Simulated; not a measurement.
# Amorphous B2O3: valence band and core levels, part 2 of 7

Aim: make a small model of amorphous B2O3 and see how disorder spreads its core levels and valence spectrum.

DFT, PBE, plane-wave PAW, default files, scalar-relativistic.

So far: The starting structure; Relaxation.

### Step 3. Dynamics at 2600 K

A short run with the thermostat set to 2600 K, starting from rest and too brief to equilibrate, lets the random network rearrange; the cutoff and mesh are cut down, since only a plausible structure is wanted. It starts from the last accepted geometry of the run before, which hadn't met its force target.

input.yaml

```yaml
crystal:
  lattice:
    - [7.936535026, 0.0, 0.0]
    - [0.0, 7.936535026, 0.0]
    - [0.0, 0.0, 7.936535026]
  atoms:
    - { symbol: B, position: [0.53028847, 0.43689292, 0.43087052] }
    - { symbol: B, position: [0.2878784, 1.08216054, 0.40360711] }
    - { symbol: B, position: [0.67832952, 0.27274018, 0.62483439] }
    - { symbol: B, position: [0.05079118, 0.04811369, 0.85819202] }
    - { symbol: B, position: [0.76785133, -0.04717222, 0.20044175] }
    - { symbol: B, position: [0.10089844, 0.22536636, 0.38385063] }
    - { symbol: B, position: [0.70582981, 0.45061377, 0.18526876] }
    - { symbol: B, position: [0.91456296, 0.23377544, 0.28275122] }
    - { symbol: B, position: [0.84881664, 0.39647125, 0.61936147] }
    - { symbol: B, position: [0.90158161, 0.16103287, 0.75911717] }
    - { symbol: B, position: [0.36830002, 0.40130561, 0.9251177] }
    - { symbol: B, position: [0.72263021, 0.74593396, 1.1135774] }
    - { symbol: B, position: [0.48715982, 0.5361036, 0.82775795] }
    - { symbol: B, position: [0.66733896, 0.66547983, 0.58055612] }
    - { symbol: B, position: [0.1993855, 0.55521093, 1.04227789] }
    - { symbol: B, position: [0.91025781, 0.75076327, 0.61222838] }
    - { symbol: O, position: [0.83710347, 0.56619482, 0.58574919] }
    - { symbol: O, position: [0.52222916, 0.31302577, 0.56549728] }
    - { symbol: O, position: [0.58624664, 0.63886129, 0.76606567] }
    - { symbol: O, position: [0.81775434, 0.88201602, 0.04234959] }
    - { symbol: O, position: [0.54631423, 0.60379095, 0.47025257] }
    - { symbol: O, position: [0.18887449, 1.02067388, 0.92211702] }
    - { symbol: O, position: [0.36768627, 1.02172484, 0.25710641] }
    - { symbol: O, position: [-0.00241453, 0.68817336, 0.87254879] }
    - { symbol: O, position: [0.1259905, 1.0631123, 0.45896881] }
    - { symbol: O, position: [0.26361882, 0.36231806, 0.03727193] }
    - { symbol: O, position: [0.23735194, 0.63896474, 0.1913781] }
    - { symbol: O, position: [1.05492321, 0.53934179, 0.92935632] }
    - { symbol: O, position: [0.56487359, 0.39239202, 0.26653004] }
    - { symbol: O, position: [0.75406282, 0.82277064, 0.58394564] }
    - { symbol: O, position: [0.97669008, 0.31263643, 0.69860373] }
    - { symbol: O, position: [0.66407847, 0.82398956, 0.26138334] }
    - { symbol: O, position: [-0.13996524, 0.38068351, 0.21136466] }
    - { symbol: O, position: [0.72679538, 0.14283815, 0.7355744] }
    - { symbol: O, position: [0.70389005, 0.58280484, 1.06985504] }
    - { symbol: O, position: [0.24849018, 0.30475314, 0.37686723] }
    - { symbol: O, position: [0.45903357, 0.02331257, 0.42076737] }
    - { symbol: O, position: [0.32435086, 0.68851948, 0.02598439] }
    - { symbol: O, position: [0.8117269, 0.09474689, 0.2778419] }
    - { symbol: O, position: [0.06765875, 0.78871497, 0.64091773] }
kpoints:
  mp_grid: { grid: [1, 1, 1] }
scf:
  occupations: { method: fermi_dirac, width: 0.1 }
  n_extra_bands: 26
hamiltonian:
  xc: pbe
  pseudopotentials: { kind: paw }
output:
  forces: true
basis:
  ecutwfc: 320
md:
  timestep: 1.5
  n_steps: 150
  ensemble: nvt_langevin
  temperature: 2600
  seed: 2
```

The run is started by

```sh
dft run input.yaml --threads 8 --pin off --max-ram 40960MiB --backend cuda --events-out ev --progress --plain --runs-dir out
```

Numbers of over 12 decimals in the logs are rounded to 6 here.

Output:

```text
Warning: md: disabling space-group detection — thermal motion breaks the input geometry's symmetry, so no spatial operation reduces the k-mesh or symmetrises the density; time reversal is kept, so that k and −k are solved as one point where they differ and the mesh holds both, and exact exchange and, on two spinor components, a DFT+U term hold to it where the run has them: on two components no moment then forms, and  [...]
[...]
Crystal: 40 atoms, lattice volume = 499.911 Å³
Basis set: ecut = 320 eV, 6619 PW (Γ), exchange–correlation on 96×96×96 points (8 copies of the dense FFT grid, shifted against one another)
Bands: 122, of which v1, the nominal top of the filled ones, is band 96 counted from 1 (95 counted from 0)
Symmetry: 1 space group operations
k-points: 1
[...]
SCF iter   1: F=—  HF=-16104.109963 eV  |F-HF|=—  |Δ(HF+E_count)|=         —  Δρ=1.43e-2  dr2=9.37e-1  ethr=1.77e-3  ⟨swp⟩=6.0  Hψ=533  notcnv=0  defer=7
[...]
SCF iter   2: F=—  HF=-16104.121382 eV  |F-HF|=—  |Δ(HF+E_count)|=   1.14e-2  Δρ=1.09e-2  dr2=1.10e0  ethr=4.88e-4  ⟨swp⟩=3.0  Hψ=234  notcnv=0  defer=17
[...]
SCF iter  20: F=-16103.882628 eV  HF=-16103.882628 eV  |F-HF|=1.69e-8  |Δ(HF+E_count)|=   1.60e-9  Δρ=2.65e-6  dr2=3.32e-8  ethr=2.08e-11  ⟨swp⟩=4.0  Hψ=343  notcnv=0
SCF 1 converged in 20 iterations: F = -16103.882628 eV  dr2 = 3.32e-8
[...]
md step     0: t =     0.00 fs  T =     0.0 K  F+E_penalty+E_count = -16103.88262841 eV  E_kin = 0.000000 eV  (20 SCF iters)
[...]
SCF 2 converged in 13 iterations: F = -16103.894024 eV  dr2 = 2.73e-8
md step     1: t =     1.50 fs  T =    92.3 K  F+E_penalty+E_count = -16103.89402361 eV  E_kin = 0.477406 eV  (13 SCF iters)
[...]
SCF 3 converged in 14 iterations: F = -16103.888811 eV  dr2 = 3.36e-8
md step     2: t =     3.00 fs  T =   174.9 K  F+E_penalty+E_count = -16103.88881141 eV  E_kin = 0.904048 eV  (14 SCF iters)
[... from here on, the SCF cycles and remarks between the steps are left out ...]
md step     3: t =     4.50 fs  T =   239.8 K  F+E_penalty+E_count = -16103.84416076 eV  E_kin = 1.239707 eV  (17 SCF iters)
md step     4: t =     6.00 fs  T =   292.2 K  F+E_penalty+E_count = -16103.77314609 eV  E_kin = 1.511008 eV  (16 SCF iters)
md step     5: t =     7.50 fs  T =   357.4 K  F+E_penalty+E_count = -16103.69033052 eV  E_kin = 1.848060 eV  (13 SCF iters)
md step     6: t =     9.00 fs  T =   423.0 K  F+E_penalty+E_count = -16103.58553437 eV  E_kin = 2.186860 eV  (12 SCF iters)
md step     7: t =    10.50 fs  T =   467.6 K  F+E_penalty+E_count = -16103.46571599 eV  E_kin = 2.417439 eV  (15 SCF iters)
md step     8: t =    12.00 fs  T =   514.6 K  F+E_penalty+E_count = -16103.32414317 eV  E_kin = 2.660593 eV  (14 SCF iters)
md step     9: t =    13.50 fs  T =   553.4 K  F+E_penalty+E_count = -16103.13883841 eV  E_kin = 2.861475 eV  (13 SCF iters)
md step    10: t =    15.00 fs  T =   581.2 K  F+E_penalty+E_count = -16102.91600904 eV  E_kin = 3.005096 eV  (18 SCF iters)
md step    11: t =    16.50 fs  T =   553.6 K  F+E_penalty+E_count = -16102.71843090 eV  E_kin = 2.862260 eV  (13 SCF iters)
md step    12: t =    18.00 fs  T =   540.6 K  F+E_penalty+E_count = -16102.57009982 eV  E_kin = 2.795297 eV  (14 SCF iters)
md step    13: t =    19.50 fs  T =   514.6 K  F+E_penalty+E_count = -16102.51135692 eV  E_kin = 2.660582 eV  (15 SCF iters)
md step    14: t =    21.00 fs  T =   564.7 K  F+E_penalty+E_count = -16102.45897989 eV  E_kin = 2.919796 eV  (14 SCF iters)
md step    15: t =    22.50 fs  T =   623.6 K  F+E_penalty+E_count = -16102.36723531 eV  E_kin = 3.224279 eV  (16 SCF iters)
md step    16: t =    24.00 fs  T =   636.4 K  F+E_penalty+E_count = -16102.30323701 eV  E_kin = 3.290536 eV  (14 SCF iters)
md step    17: t =    25.50 fs  T =   709.1 K  F+E_penalty+E_count = -16102.19930255 eV  E_kin = 3.666080 eV  (17 SCF iters)
md step    18: t =    27.00 fs  T =   739.6 K  F+E_penalty+E_count = -16102.04966666 eV  E_kin = 3.824120 eV  (14 SCF iters)
md step    19: t =    28.50 fs  T =   785.2 K  F+E_penalty+E_count = -16101.92437254 eV  E_kin = 4.059675 eV  (14 SCF iters)
md step    20: t =    30.00 fs  T =   821.4 K  F+E_penalty+E_count = -16101.85721430 eV  E_kin = 4.246835 eV  (19 SCF iters)
md step    21: t =    31.50 fs  T =   845.0 K  F+E_penalty+E_count = -16101.82654951 eV  E_kin = 4.368900 eV  (16 SCF iters)
md step    22: t =    33.00 fs  T =   906.1 K  F+E_penalty+E_count = -16101.73943125 eV  E_kin = 4.685069 eV  (14 SCF iters)
md step    23: t =    34.50 fs  T =   840.4 K  F+E_penalty+E_count = -16101.63472515 eV  E_kin = 4.345233 eV  (14 SCF iters)
md step    24: t =    36.00 fs  T =   880.4 K  F+E_penalty+E_count = -16101.64385663 eV  E_kin = 4.552229 eV  (16 SCF iters)
md step    25: t =    37.50 fs  T =   940.0 K  F+E_penalty+E_count = -16101.71388822 eV  E_kin = 4.859985 eV  (15 SCF iters)
md step    26: t =    39.00 fs  T =  1006.2 K  F+E_penalty+E_count = -16101.84698177 eV  E_kin = 5.202489 eV  (18 SCF iters)
md step    27: t =    40.50 fs  T =  1147.1 K  F+E_penalty+E_count = -16102.04607546 eV  E_kin = 5.930800 eV  (16 SCF iters)
md step    28: t =    42.00 fs  T =  1250.7 K  F+E_penalty+E_count = -16102.25165592 eV  E_kin = 6.466831 eV  (15 SCF iters)
md step    29: t =    43.50 fs  T =  1312.9 K  F+E_penalty+E_count = -16102.43796088 eV  E_kin = 6.788469 eV  (14 SCF iters)
md step    30: t =    45.00 fs  T =  1319.7 K  F+E_penalty+E_count = -16102.56836680 eV  E_kin = 6.823349 eV  (16 SCF iters)
md step    31: t =    46.50 fs  T =  1338.3 K  F+E_penalty+E_count = -16102.52735830 eV  E_kin = 6.919553 eV  (14 SCF iters)
md step    32: t =    48.00 fs  T =  1307.6 K  F+E_penalty+E_count = -16102.33095651 eV  E_kin = 6.760943 eV  (13 SCF iters)
md step    33: t =    49.50 fs  T =  1280.3 K  F+E_penalty+E_count = -16102.07595984 eV  E_kin = 6.619415 eV  (14 SCF iters)
md step    34: t =    51.00 fs  T =  1328.0 K  F+E_penalty+E_count = -16101.87247582 eV  E_kin = 6.866427 eV  (13 SCF iters)
[...]
SCF iter   1: F=—  HF=-16101.764616 eV  |F-HF|=—  |Δ(HF+E_count)|=         —  Δρ=2.67e-3  dr2=4.45e-2  ethr=2.02e-4  ⟨swp⟩=4.0  Hψ=261  notcnv=0  defer=18
[...]
SCF iter  14: F=-16101.761802 eV  HF=-16101.761803 eV  |F-HF|=1.51e-8  |Δ(HF+E_count)|=  7.28e-12  Δρ=2.19e-6  dr2=2.40e-8  ethr=2.08e-11  ⟨swp⟩=3.0  Hψ=317  notcnv=0
SCF 36 converged in 14 iterations: F = -16101.761802 eV  dr2 = 2.40e-8
[...]
md step    35: t =    52.50 fs  T =  1319.6 K  F+E_penalty+E_count = -16101.76180249 eV  E_kin = 6.822682 eV  (14 SCF iters)
[...]
SCF iter   1: F=—  HF=-16101.678257 eV  |F-HF|=—  |Δ(HF+E_count)|=         —  Δρ=2.17e-3  dr2=2.31e-2  ethr=2.32e-4  ⟨swp⟩=5.0  Hψ=287  notcnv=0  defer=18
[...]
SCF iter   2: F=—  HF=-16101.675005 eV  |F-HF|=—  |Δ(HF+E_count)|=   3.25e-3  Δρ=9.57e-4  dr2=3.41e-3  ethr=1.20e-5  ⟨swp⟩=2.0  Hψ=211  notcnv=0  defer=18
SCF iter   3: F=—  HF=-16101.676056 eV  |F-HF|=—  |Δ(HF+E_count)|=   1.05e-3  Δρ=3.87e
```

Elapsed: 35 s, on 1 × NVIDIA GB200 with 8 threads of Arm Neoverse V2, shared host; peak memory 1 GiB; 67 s of CPU time.

Reading the cycles: dr2 is the Hartree energy of the density residual (eV), the measure of convergence; HF is the Harris–Foulkes estimate of the energy, which meets the free energy F at convergence.

The trajectory, sampled:

| time (fs) | T (K) | potential (meV/atom) |
| --- | --- | --- |
| 0.0 | 0 | 0.0 |
| 15.0 | 581 | 24.2 |
| 30.0 | 821 | 50.6 |
| 45.0 | 1320 | 32.9 |
| 60.0 | 1262 | 82.2 |
| 75.0 | 1583 | 68.1 |
| 90.0 | 2113 | 3.4 |
| 105.0 | 2011 | 32.7 |
| 120.0 | 2238 | 40.2 |
| 135.0 | 2623 | 33.9 |
| 150.0 | 2238 | 74.7 |
| 165.0 | 2759 | 4.7 |
| 180.0 | 2529 | -10.5 |
| 195.0 | 2346 | 15.8 |
| 210.0 | 2454 | -13.0 |
| 225.0 | 2532 | -46.2 |

Mean square displacement at the end: B 1.1 Å², O 1.3 Å².

Positions (Å) and forces (eV/Å) at 225.0 fs:

```xyz
40
Lattice="7.937 0.000 0.000 0.000 7.937 0.000 0.000 0.000 7.937" Properties=species:S:1:pos:R:3:forces:R:3 pbc="T T T"
B     3.917    3.561    3.420   -1.456    2.076   -0.126
B     1.914    8.413    2.578   -2.559    2.229    0.817
B     5.502    2.093    5.025   -2.200    3.378   -3.180
B     0.060   -1.190    6.467    4.424    1.411    0.367
B     5.739    0.248    0.502    2.522   -0.495   -0.067
B     0.045    0.998    2.284    1.683   -0.948    2.680
B     5.428    4.012    1.604   -1.971    0.753   -2.637
B     6.544    1.740    2.040    0.312    4.117   -4.482
B     7.267    3.132    5.526    0.765    2.534   -2.263
B     7.217    1.050    6.238    3.441   -0.885   -0.345
B     2.324    3.776    7.263    2.871   -2.762   -2.166
B     6.109    6.249    8.233   -3.258    0.214    1.083
B     2.457    5.412    6.785   -6.502    1.804    2.519
B     3.738    5.142    5.162    5.744   -0.816   -1.626
B     0.810    5.555    9.360    2.659   -1.615    2.594
B     6.676    5.413    5.135   -2.489   -0.131   -1.856
O     7.420    4.178    4.651   -0.489   -0.769    3.057
O     4.749    2.634    3.999    1.395   -2.392    2.541
O     3.468    5.901    6.161    1.420    1.675    0.512
O     5.227    7.466   -0.540    1.102   -0.904    1.311
O     3.045    4.284    4.424    1.445   -1.255   -2.864
O     0.356    8.202    6.464   -3.819   -1.747    2.098
O     2.958    7.785    1.978    2.638   -0.104   -0.378
O    -0.775    5.817    7.388    1.509    1.118   -0.999
O     0.673    7.739    2.729   -1.376   -0.629   -0.066
O     2.852    2.701   -1.118   -1.807    2.624    1.980
O     1.708    5.292    2.322   -2.503    1.129   -2.549
O     7.983    4.874    8.499    0.195    0.629   -0.092
O     4.008    3.892    2.030    2.157   -0.716    3.112
O     5.271    5.194    5.134    2.063    0.041   -1.364
O     7.921    2.248    6.243   -1.448    4.275   -0.256
O     6.462    7.284    1.380   -1.877   -1.994   -1.928
O    -1.519    3.162    2.117   -1.282    0.557    0.554
O     6.090    1.020    5.388   -0.367   -2.015    0.827
O     5.409    4.964    8.369    0.250   -0.867    4.099
O     1.129    1.839    2.273    1.603   -0.393   -0.563
O     3.142    0.412    3.379   -0.484   -0.431   -0.979
O     1.450    6.417   -1.180    0.686   -3.153    0.829
O     6.251    1.573    0.572   -2.282   -1.810    1.277
O    -0.508    6.599    5.223   -2.714   -3.734   -1.474
```

The pair distribution g(r) has structure finer than the step of the table below, so its rows give means over 0.2 Å, whole bins alone (the curve runs from 0.0347 to 5.52 Å). Peaks (Å: height): O–O 1.49: 0.558, 2.40: 2.56, 2.53: 2.44, 2.88: 0.808, 3.51: 1.39, 3.85: 1.21, 4.41: 1.55; O–B 1.28: 7.68, 3.51: 1.82; B–B 1.70: 2.51, 2.12: 1.12, 2.33: 2.38, 2.95: 1.03, 4.06: 1.36, 4.83: 1.87, 5.24: 0.997.

From the last frames. Pair distribution g(r) against r; means over each step:

| r (Å) | O–O | O–B | B–B |
| --- | --- | --- | --- |
| 0.8 | 0 | 0 | 0 |
| 1.0 | 0 | 0.0251 | 0 |
| 1.2 | 0.0690 | 2.97 | 0 |
| 1.4 | 0.361 | 6.16 | 0.00795 |
| 1.6 | 0.199 | 2.00 | 0.867 |
| 1.8 | 0.0159 | 0.250 | 0.862 |
| 2.0 | 0.314 | 0 | 0.526 |
| 2.2 | 1.06 | 0.0461 | 0.873 |
| 2.4 | 2.05 | 0.334 | 1.60 |
| 2.6 | 1.76 | 0.688 | 1.01 |
| 2.8 | 0.776 | 0.992 | 0.610 |
| 3.0 | 0.665 | 0.784 | 0.645 |
| 3.2 | 0.636 | 0.978 | 0.613 |
| 3.4 | 0.724 | 1.43 | 0.748 |
| 3.6 | 1.04 | 1.38 | 0.950 |
| 3.8 | 0.997 | 0.994 | 1.11 |
| 4.0 | 0.970 | 0.899 | 1.22 |
| 4.2 | 1.35 | 0.889 | 0.980 |
| 4.4 | 1.33 | 0.832 | 0.907 |
| 4.6 | 0.951 | 1.05 | 1.30 |
| 4.8 | 1.02 | 1.09 | 1.60 |
| 5.0 | 0.795 | 1.12 | 0.991 |
| 5.2 | 0.858 | 1.15 | 0.803 |
| 5.4 | 0.948 | 0.967 | 0.830 |

Beyond half the shortest lattice vector, 4.0 Å, g(r) counts periodic images.

This step gave:

```
free energy             : -16105.7287 eV
energy at zero smearing : -16105.5874 eV
smearing term TS        : 0.2827 eV
Fermi energy            : 1.248 eV
gap by band count       : 0.2272 eV
symmetry operations     : 1
```

[end of part 2 of 7]

[Logs are printed without paths, hosts, clocks, repeated set-up lines and the standing remarks that a program may print on its own settings, such as how far it seeks lower states.]

[Hosts, paths, dates, database ids (printed as entryN), source tags and the programs' standing remarks are cut or masked in the printed files.]

[Maps of the electrostatic potential energy from the program leave out the sawtooth potential of an applied field or a dipole correction, so their vacuum need not be flat; work functions include it.]
